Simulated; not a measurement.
Records of electronic-structure calculations.

```json
{"subject": "Simulated STM of Cu(100)-(3x1)-In surface alloy", "lattice_ang": [[7.658, 0.0, 0.0], [0.0, 2.5527, 0.0], [0.0, 0.0, 22.875]], "atoms": [["Cu", 0.1667, 0.5, 0.3716], ["Cu", 0.5, 0.5, 0.3716], ["Cu", 0.8333, 0.5, 0.3716], ["Cu", 0.0, 0.0, 0.4505], ["Cu", 0.3333, 0.0, 0.4505], ["Cu", 0.6667, 0.0, 0.4505], ["Cu", 0.1667, 0.5, 0.5269], ["Cu", 0.5029, 0.5, 0.5287], ["Cu", 0.8304, 0.5, 0.5287], ["Cu", 0.0071, 0.0, 0.6036], ["Cu", 0.3263, 0.0, 0.6036], ["In", 0.6667, 0.0, 0.6311]], "method": "plane-wave DFT, PBE-D3(BJ), built-in PAW; Tersoff-Hamann images (and 1 further level or step)", "program": "unnamed code", "settings_of_one_run": "cutoff 420 eV, 8×24×1 k-mesh, Fermi-Dirac occupations, smearing width 0.05 eV, surface Cu(100)-(3x1)-In surface alloy, biases (-0.1, -0.5, -1, 0.1, 0.5, 1) V, heights (2.5, 4) Å", "cost": "4 runs, 12 min in all on 4 threads of Arm Neoverse V1, shared host (the runs of this entry)", "notes": "The program’s warnings: xc potential rough in thin density. Windows of 0.1 eV or less hold few states of the mesh, so their images are sensitive to sampling. The in-plane cell was held at the value typed in, not relaxed. Spin-orbit coupling is left out, which matters for the bands of elements this heavy.", "results": {"work_function": "4.31 eV", "filled_states_sample_bias_minus_0p1_v_setpoint_the_mean_density_at_2p5_a": "corrugation 0.92 Å, highest over In", "filled_states_sample_bias_minus_0p1_v_setpoint_the_mean_density_at_4_a": "corrugation 0.73 Å, highest over In", "filled_states_sample_bias_minus_0p5_v_setpoint_the_mean_density_at_2p5_a": "corrugation 0.86 Å, highest over In", "filled_states_sample_bias_minus_0p5_v_setpoint_the_mean_density_at_4_a": "corrugation 0.67 Å, highest over In", "filled_states_sample_bias_minus_1_v_setpoint_the_mean_density_at_2p5_a": "corrugation 0.92 Å, highest over In", "filled_states_sample_bias_minus_1_v_setpoint_the_mean_density_at_4_a": "corrugation 0.71 Å, highest over In", "empty_states_sample_bias_plus_0p1_v_setpoint_the_mean_density_at_2p5_a": "corrugation 1.3 Å, highest over In", "empty_states_sample_bias_plus_0p1_v_setpoint_the_mean_density_at_4_a": "corrugation 1.2 Å, highest over In", "empty_states_sample_bias_plus_0p5_v_setpoint_the_mean_density_at_2p5_a": "corrugation 0.79 Å, highest over In", "empty_states_sample_bias_plus_0p5_v_setpoint_the_mean_density_at_4_a": "corrugation 0.61 Å, highest over In", "empty_states_sample_bias_plus_1_v_setpoint_the_mean_density_at_2p5_a": "corrugation 0.78 Å, highest over In", "empty_states_sample_bias_plus_1_v_setpoint_the_mean_density_at_4_a": "corrugation 0.58 Å, highest over In"}}
```

[Logs are printed without paths, hosts, clocks, repeated set-up lines and the standing remarks that a program may print on its own settings, such as how far it seeks lower states.]

[Hosts, paths, dates, database ids (printed as entryN), source tags and the programs' standing remarks are cut or masked in the printed files.]
